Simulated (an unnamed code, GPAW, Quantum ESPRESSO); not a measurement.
# The MXene Ti3N2 with Cl ends: bands and core levels, part 4 of 9

Wanted: the XPS lines and the band structure of the MXene Ti3N2 with Cl ends.

unnamed code, Quantum ESPRESSO 7.5 and GPAW 26.7.0; DFT, PBEsol, plane-wave PAW, default files, scalar-relativistic (the session's first sound run).

So far, work function, upper face (eV): step 2 (relaxing the atoms) 4.14; step 3 (layer-resolved bands, DOS and potential) 4.14.

### Step 4. The same cell in Quantum ESPRESSO

This step: DFT, PBEsol, plane waves, ultrasoft GBRV pseudopotentials, scalar-relativistic (Quantum ESPRESSO 7.5).

The main run's cell is run in Quantum ESPRESSO, with other potentials, to see which digits hang on the program.

Input file scf.in:

```
&control
  calculation = 'scf'
  prefix = 'pes'
  outdir = './tmp'
  pseudo_dir = './pp'
  tprnfor = .true.
/
&system
  ibrav = 0
  nat = 7
  ntyp = 3
  ecutwfc = 40.0
  ecutrho = 200.0
  occupations = 'smearing'
  nbnd = 39
  smearing = 'fd'
  degauss = 0.00367
  nspin = 2
  starting_magnetization(2) = -0.05
/
&electrons
  conv_thr = 4.2e-08
  mixing_beta = 0.3
  electron_maxstep = 120
  mixing_mode = 'local-TF'
/
ATOMIC_SPECIES
Cl 35.4500 cl_pbesol_v1.4.uspp.F.UPF
Ti 47.8670 ti_pbesol_v1.4.uspp.F.UPF
N 14.0070 n_pbesol_v1.2.uspp.F.UPF
CELL_PARAMETERS angstrom
 3.145812991 -0.000000000 0.000000000
 -1.572906495 2.724353966 -0.000000000
 0.000000000 0.000000000 23.200000000
ATOMIC_POSITIONS crystal
Cl 0.666666667 0.333333333 0.666021586
Ti 0.333333333 0.666666667 0.592330309
N 0.000000000 -0.000000000 0.552719171
Ti 0.666666667 0.333333333 0.500000000
N 0.333333333 0.666666667 0.447280829
Ti 0.000000000 -0.000000000 0.407669691
Cl 0.666666667 0.333333333 0.333978414
K_POINTS automatic
12 12 1 0 0 0
```

Run with:

```console
OMP_NUM_THREADS=1 mpirun -n 8 pw.x -nk 8 -in scf.in > scf.out
```

The program printed:

```text
Program PWSCF v.7.5 starts

     This program is part of the open-source Quantum ESPRESSO suite
     for quantum simulation of materials; please cite
         "P. Giannozzi et al., J. Phys.:Condens. Matter 21 395502 (2009);
         "P. Giannozzi et al., J. Phys.:Condens. Matter 29 465901 (2017);
         "P. Giannozzi et al., J. Chem. Phys. 152 154105 (2020);
          URL
     in publications or presentations arising from this work. More details at

     Parallel version (MPI & OpenMP), running on       8 processor cores
     Number of MPI processes:                 8
     Threads/MPI process:                     1

     MPI processes distributed on     1 nodes
     119881 MiB available memory on the printing compute node when the environment starts

     Current dimensions of program PWSCF are:
     Max number of different atomic species (ntypx) = 10
     Max number of k-points (npk) =  40000
     Max angular momentum in pseudopotentials (lmaxx) =  4
     Message from routine setup:
     using ibrav=0 with symmetry is DISCOURAGED, use correct ibrav instead

     K-points division:     npool     =       8
     Subspace diagonalization in iterative solution of the eigenvalue problem:
     a serial algorithm will be used

     G-vector sticks info
     --------------------
     sticks:   dense  smooth     PW     G-vecs:    dense   smooth      PW
     Sum         499     379    121                64271    45723    7959

     Using Slab Decomposition

     bravais-lattice index     =            0
     lattice parameter (alat)  =       5.9447  a.u.
     unit-cell volume          =    1341.7791 (a.u.)^3
     number of atoms/cell      =            7
     number of atomic types    =            3
     number of electrons       =        60.00
     number of Kohn-Sham states=           39
     kinetic-energy cutoff     =      40.0000  Ry
     charge density cutoff     =     200.0000  Ry
     scf convergence threshold =      4.2E-08
     mixing beta               =       0.3000
     number of iterations used =            8  local-TF  mixing
     Exchange-correlation= SLA  PW   PSX  PSC
                           (   1   4  10   8   0   0   0)

     celldm(1)=   5.944725  celldm(2)=   0.000000  celldm(3)=   0.000000
     celldm(4)=   0.000000  celldm(5)=   0.000000  celldm(6)=   0.000000

     crystal axes: (cart. coord. in units of alat)
               a(1) = (   1.000000  -0.000000   0.000000 )
               a(2) = (  -0.500000   0.866025  -0.000000 )
               a(3) = (   0.000000   0.000000   7.374882 )

     reciprocal axes: (cart. coord. in units 2 pi/alat)
               b(1) = (  1.000000  0.577350 -0.000000 )
               b(2) = (  0.000000  1.154701 -0.000000 )
               b(3) = (  0.000000  0.000000  0.135595 )

     PseudoPot. # 1 for Cl read from file:
     ./pp/cl_pbesol_v1.4.uspp.F.UPF
     Pseudo is Ultrasoft + core correction, Zval =  7.0
     Generated by new atomic code, or converted to UPF format
     Using radial grid of  909 points,  6 beta functions with:
                l(1) =   0
                l(2) =   0
                l(3) =   1
                l(4) =   1
                l(5) =   2
                l(6) =   2
     Q(r) pseudized with  8 coefficients,  rinner =    1.300   1.300   1.300
                                                       1.300   1.300

     PseudoPot. # 2 for Ti read from file:
     ./pp/ti_pbesol_v1.4.uspp.F.UPF
     Pseudo is Ultrasoft + core correction, Zval = 12.0
     Generated by new atomic code, or converted to UPF format
     Using radial grid of  851 points,  6 beta functions with:
                l(1) =   0
                l(2) =   0
                l(3) =   1
                l(4) =   1
                l(5) =   2
                l(6) =   2
     Q(r) pseudized with  6 coefficients,  rinner =    1.000   1.000   1.000
                                                       1.000   1.000

     PseudoPot. # 3 for N  read from file:
     ./pp/n_pbesol_v1.2.uspp.F.UPF
     Pseudo is Ultrasoft + core correction, Zval =  5.0
     Generated by new atomic code, or converted to UPF format
     Using radial grid of  729 points,  4 beta functions with:
                l(1) =   0
                l(2) =   0
                l(3) =   1
                l(4) =   1
     Q(r) pseudized with  8 coefficients,  rinner =    0.900   0.900   0.900

     atomic species   valence    mass     pseudopotential
     Cl                7.00    35.45000     Cl( 1.00)
     Ti               12.00    47.86700     Ti( 1.00)
     N                 5.00    14.00700     N ( 1.00)

     Starting magnetic structure
     atomic species   magnetization
     Cl              0.000
     Ti             -0.050
     N               0.000

     12 Sym. Ops., with inversion, found ( 6 have fractional translation)

   Cartesian axes

     site n.     atom                  positions (alat units)
         1        Cl     tau(   1) = (   0.5000000   0.2886751   4.9118307  )
         2        Ti     tau(   2) = (  -0.0000000   0.5773503   4.3683662  )
         3        N      tau(   3) = (   0.0000000   0.0000000   4.0762387  )
         4        Ti     tau(   4) = (   0.5000000   0.2886751   3.6874411  )
         5        N      tau(   5) = (  -0.0000000   0.5773503   3.2986434  )
         6        Ti     tau(   6) = (   0.0000000   0.0000000   3.0065159  )
         7        Cl     tau(   7) = (   0.5000000   0.2886751   2.4630514  )

     number of k points=    19  Fermi-Dirac smearing, width (Ry)=  0.0037
                       cart. coord. in units 2pi/alat
        k(    1) = (   0.0000000   0.0000000   0.0000000), wk =   0.0069444
        k(    2) = (   0.0000000   0.0962250   0.0000000), wk =   0.0416667
        k(    3) = (   0.0000000   0.1924501   0.0000000), wk =   0.0416667
        k(    4) = (   0.0000000   0.2886751   0.0000000), wk =   0.0416667
        k(    5) = (   0.0000000   0.3849002   0.0000000), wk =   0.0416667
        k(    6) = (   0.0000000   0.4811252   0.0000000), wk =   0.0416667
        k(    7) = (   0.0000000  -0.5773503   0.0000000), wk =   0.0208333
        k(    8) = (   0.0833333   0.1443376   0.0000000), wk =   0.0416667
        k(    9) = (   0.0833333   0.2405626   0.0000000), wk =   0.0833333
        k(   10) = (   0.0833333   0.3367877   0.0000000), wk =   0.0833333
        k(   11) = (   0.0833333   0.4330127   0.0000000), wk =   0.0833333
        k(   12) = (   0.0833333   0.5292377   0.0000000), wk =   0.0833333
        k(   13) = (   0.1666667   0.2886751   0.0000000), wk =   0.0416667
[...]
atom   3 (R=0.267)  charge=  4.4581  magn=  0.0000
     atom   4 (R=0.267)  charge=  8.8941  magn=  0.0000
     atom   5 (R=0.267)  charge=  4.4581  magn=  0.0000
     atom   6 (R=0.267)  charge=  8.8898  magn=  0.0000
     atom   7 (R=0.327)  charge=  5.5239  magn=  0.0000

     End of self-consistent calculation

 ------ SPIN UP ------------

          k = 0.0000 0.0000 0.0000 (  5603 PWs)   bands (ev):

   -53.9475 -53.9336 -53.5620 -30.6251 -30.4308 -30.1979 -30.1979 -30.1895
   -30.1895 -29.8929 -29.8106 -29.8106 -14.1881 -14.1273 -12.6647 -11.6608
    -4.2056  -2.9316  -2.2849  -2.2849  -1.6633  -1.3583  -1.3583  -0.1639
     0.5902   0.5902   0.8652   0.8652   2.6997   2.6997   3.8517   3.8996
     3.8996   4.6243   4.7260   4.7260   5.1469   5.5000   5.5000

          k = 0.0000 0.0962 0.0000 (  5657 PWs)   bands (ev):

   -53.9441 -53.9310 -53.5603 -30.6153 -30.4322 -30.2227 -30.2166 -30.2049
   -30.1945 -29.8897 -29.8265 -29.8134 -14.1111 -14.0580 -12.6068 -11.6634
    -4.0802  -3.0787  -2.2342  -2.1027  -1.9957  -1.3471  -1.1037  -0.3010
     0.2544   0.3823   0.4845   0.7002   2.6055   2.8474   3.5678   4.0000
     4.1929   4.3622   4.7676   5.1601   5.3509   5.4903   5.5565

          k = 0.0000 0.1925 0.0000 (  5687 PWs)   bands (ev):

   -53.9347 -53.9238 -53.5557 -30.5897 -30.4382 -30.2919 -30.2811 -30.2238
   -30.2083 -29.8865 -29.8675 -29.8213 -13.8975 -13.8632 -12.4443 -11.6729
    -3.7365  -3.2205  -2.5452  -2.1032  -1.7133  -1.3267  -1.0023  -0.8942
    -0.6727  -0.1749   0.2211   0.3658   2.2280   3.1936   3.4526   4.2199
     4.2349   4.3511   4.8965   5.3368   5.6234   5.7042   6.0335

          k = 0.0000 0.2887 0.0000 (  5724 PWs)   bands (ev):

   -53.9218 -53.9139 -53.5494 -30.5631 -30.4574 -30.3674 -30.3627 -30.2493
   -30.2272 -29.9183 -29.8900 -29.8322 -13.5978 -13.5831 -12.2134 -11.6848
    -3.4097  -3.0902  -2.9236  -2.0450  -1.9568  -1.8501  -1.4058  -1.3164
    -0.8734  -0.4896  -0.0727   0.0541   1.7379   3.5041   3.6320   4.2053
     4.4411   4.4760   5.0731   5.5299   5.7088   5.8908   6.6323

          k = 0.0000 0.3849 0.0000 (  5726 PWs)   bands (ev):

[...]
4.6005   4.7619   5.2402   5.6262   5.8428   6.0523   6.7508

          k = 0.0000 0.4811 0.0000 (  5724 PWs)   bands (ev):

[...]
4.8690   5.0231   5.3615   5.6210   5.9488   6.1526   6.4663

          k = 0.0000-0.5774 0.0000 (  5748 PWs)   bands (ev):

[...]
5.0267   5.1505   5.3874   5.5950   5.9637   6.1947   6.4440

          k = 0.0833 0.1443 0.0000 (  5688 PWs)   bands (ev):

[...]
4.3070   4.3257   4.8467   5.2896   5.5871   5.6659   5.8502

          k = 0.0833 0.2406 0.0000 (  5702 PWs)   bands (ev):

[...]
4.3582   4.3960   5.0628   5.4652   5.7388   5.8286   6.3690

          k = 0.0833 0.3368 0.0000 (  5729 PWs)   bands (ev):

[...]
4.4677   4.7138   5.2695   5.6492   5.8243   5.9829   6.6654

          k = 0.0833 0.4330 0.0000 (  5735 PWs)   bands (ev):

[...]
4.7069   5.0117   5.4431   5.6663   5.9661   6.1045   6.5568

          k = 0.0833 0.5292 0.0000 (  5744 PWs)   bands (ev):

[...]
4.8621   5.0895   5.5921   5.6625   6.0451   6.1227   6.3835

          k = 0.1667 0.2887 0.0000 (  5724 PWs)   bands (ev):

[...]
4.5384   4.6955   5.3528   5.7233   5.7726   6.0334   6.4327

          k = 0.1667 0.3849 0.0000 (  5747 PWs)   bands (ev):

[...]
4.8193   5.0238   5.6165   5.6975   6.0110   6.1816   6.4483

          k = 0.1667 0.4811 0.0000 (  5748 PWs)   bands (ev):

[...]
4.7733   5.1134   5.6451   5.8849   6.1388   6.2457   6.3803

          k = 0.1667 0.5774 0.0000 (  5766 PWs)   bands (ev):

[...]
4.8424   4.9172   5.6713   5.9667   6.1902   6.2336   6.4736

          k = 0.2500 0.4330 0.0000 (  5748 PWs)   bands (ev):

[...]
------ SPIN DOWN ----------

[...]
k = 0.0000-0.5774 0.0000 (  5748 PWs)   bands (ev):

[...]
k = 0.0833 0.5292 0.0000 (  5744 PWs)   bands (ev):

[...]
4.8621   5.0895   5.5921   5.6625   6.0451   6.1227   6.3835

          k = 0.1667 0.2887 0.0000 (  5724 PWs)   bands (ev):

[...]
4.5384   4.6955   5.3528   5.7233   5.7726   6.0334   6.4327

          k = 0.1667 0.3849 0.0000 (  5747 PWs)   bands (ev):

[...]
4.8193   5.0238   5.6166   5.6975   6.0111   6.1816   6.4483

          k = 0.1667 0.4811 0.0000 (  5748 PWs)   bands (ev):

[...]
4.7734   5.1134   5.6452   5.8849   6.1389   6.2457   6.3804

          k = 0.1667 0.5774 0.0000 (  5766 PWs)   bands (ev):

[...]
4.8424   4.9172   5.6714   5.9667   6.1902   6.2336   6.4736

          k = 0.2500 0.4330 0.0000 (  5748 PWs)   bands (ev):

[...]
4.7644   5.1262   5.6078   5.9273   6.1772   6.3954   6.4541

          k = 0.2500 0.5292 0.0000 (  5790 PWs)   bands (ev):

   -53.8910 -53.8906 -53.5346 -30.5570 -30.5057 -30.4648 -30.4116 -30.3746
   -30.3621 -29.9679 -29.9233 -29.9075 -12.8508 -12.8507 -11.6832 -11.5904
    -3.5003  -3.3447  -3.0441  -2.4924  -2.2719  -2.0682  -1.9672  -1.8388
    -1.6090  -1.5527  -1.0691  -0.9938   2.6517   3.4567   4.0158   4.2346
     4.5976   4.8613   5.6346   5.9834   6.1309   6.5995   6.7152

          k = 0.3333 0.5774 0.0000 (  5814 PWs)   bands (ev):

   -53.8893 -53.8893 -53.5337 -30.5111 -30.5005 -30.5005 -30.4050 -30.3919
   -30.3919 -29.9482 -29.9482 -29.9123 -12.8062 -12.8062 -11.6179 -11.6179
    -3.0447  -3.0447  -3.0167  -2.9113  -2.9113  -1.9526  -1.8609  -1.8609
    -1.7717  -1.7170  -1.0521  -1.0521   3.4320   3.4320   3.4742   4.1602
     4.5772   4.5772   5.6569   6.0229   6.0229   6.7716   6.7716

     the Fermi energy is     3.7503 ev

!    total energy              =    -464.93118224 Ry
     estimated scf accuracy    <       0.00000003 Ry
     smearing contrib. (-TS)   =      -0.00134249 Ry
     internal energy E=F+TS    =    -464.92983975 Ry

     The total energy is F=E-TS. E is the sum of the following terms:
     one-electron contribution =   -4573.86293050 Ry
     hartree contribution      =    2294.20029505 Ry
     xc contribution           =     -83.53116476 Ry
     ewald contribution        =    1898.26396047 Ry

     total magnetization       =     0.00 Bohr mag/cell
     absolute magnetization    =     0.00 Bohr mag/cell

     convergence has been achieved in  26 iterations

     negative rho (up, down):  1.797E-02 1.797E-02

     Forces acting on atoms (cartesian axes, Ry/au):

     atom    1 type  1   force =    -0.00000000   -0.00000000   -0.00016091
     atom    2 type  2   force =     0.00000000    0.00000000    0.00079025
     atom    3 type  3   force =     0.00000000    0.00000000   -0.00020368
     atom    4 type  2   force =     0.00000000    0.00000000    0.00000000
     atom    5 type  3   force =    -0.00000000   -0.00000000    0.00020368
     atom    6 type  2   force =    -0.00000000   -0.00000000   -0.00079025
     atom    7 type  1   force =    -0.00000000   -0.00000000    0.00016091

     Total force =     0.001176     Total SCF correction =     0.000336
     SCF correction compared to forces is large: reduce conv_thr to get better values

     XML data file, charge density, pseudopotentials, collected wavefunctions

     Called by init_run:

     Called by electrons:

     Called by c_bands:

     Called by *egterg:

     Called by h_psi:

     General routines

     Parallel routines

=------------------------------------------------------------------------------=
   JOB DONE.
=------------------------------------------------------------------------------=
```

This step gave:

* free energy: -6325.7110 eV
* Fermi energy: 3.750 eV

### Step 5. Quantum ESPRESSO: planar potential

pp.x writes the bare plus Hartree potential and average.x takes its planar mean, whose flat part in the vacuum is the vacuum level.

Input file pp.in:

```
&inputpp
  prefix = 'pes'
  outdir = './tmp'
  filplot = 'v.dat'
  plot_num = 11
/
```

Input file average.in:

```
1
v.dat
1.0
400
3
3.779
```

Run with:

```console
OMP_NUM_THREADS=1 pp.x -in pp.in > pp.out
OMP_NUM_THREADS=1 average.x < average.in > average.out
```

The program printed:

```text
[banner, memory and clock lines left out]
Program POST-PROC v.7.5 starts

          URL

     ./tmp/pes.save/

     IMPORTANT: XC functional enforced from input :
     Exchange-correlation= PBESOL
                           (   1   4  10   8   0   0   0)
     Any further DFT definition will be discarded
     Please, verify this is what you really want

     G-vector sticks info

     Check: negative core charge=   -0.000003

     negative rho (up, down):  1.797E-02 1.797E-02

     Calling punch_plot, plot_num =  11
     Writing data to file  v.dat
     Message from routine chdens:
     namelist plot not found or invalid, exiting

Note: The following floating-point exceptions are signalling: IEEE_DENORMAL
```

This step gave:

```yaml
work_function_upper_face: 4.146 eV
work_function_lower_face: 4.146 eV
```

From the Fermi level. Planar mean, electrostatic potential against z:

```
z (Å)  planar mean, electrostatic potential (eV)
  0.0                                       4.15
  0.5                                       4.15
  1.0                                       4.15
  1.5                                       4.15
  2.0                                       4.15
  2.5                                       4.15
  3.0                                       4.15
  3.5                                       4.15
  4.0                                       4.15
  4.5                                       4.14
  5.0                                       4.14
  5.5                                       4.12
  6.0                                       4.02
  6.5                                       3.43
  7.0                                     0.0990
  7.5                                      -13.2
  8.0                                      -14.0
  8.5                                      -4.30
  9.0                                      -11.0
  9.5                                      -18.1
 10.0                                      -13.1
 10.5                                      -11.6
 11.0                                      -8.50
 11.5                                      -17.2
 12.0                                      -12.2
 12.5                                      -8.57
 13.0                                      -13.0
 13.5                                      -16.5
 14.0                                      -15.4
 14.5                                      -5.22
 15.0                                      -8.55
 15.5                                      -17.2
 16.0                                      -3.78
 16.5                                       2.71
 17.0                                       3.89
 17.5                                       4.10
 18.0                                       4.14
 18.5                                       4.14
 19.0                                       4.15
 19.5                                       4.15
 20.0                                       4.15
 20.5                                       4.15
 21.0                                       4.15
 21.5                                       4.15
 22.0                                       4.15
 22.5                                       4.15
 23.0                                       4.15
```

(Continued in part 5 of 9.)

[Logs are printed without paths, hosts, clocks, repeated set-up lines and the standing remarks that a program may print on its own settings, such as how far it seeks lower states.]

[Hosts, paths, dates, database ids (printed as entryN), source tags and the programs' standing remarks are cut or masked in the printed files.]

[Maps of the electrostatic potential energy from the unnamed code leave out the sawtooth potential of an applied field or a dipole correction, so their vacuum need not be flat; work functions include it.]
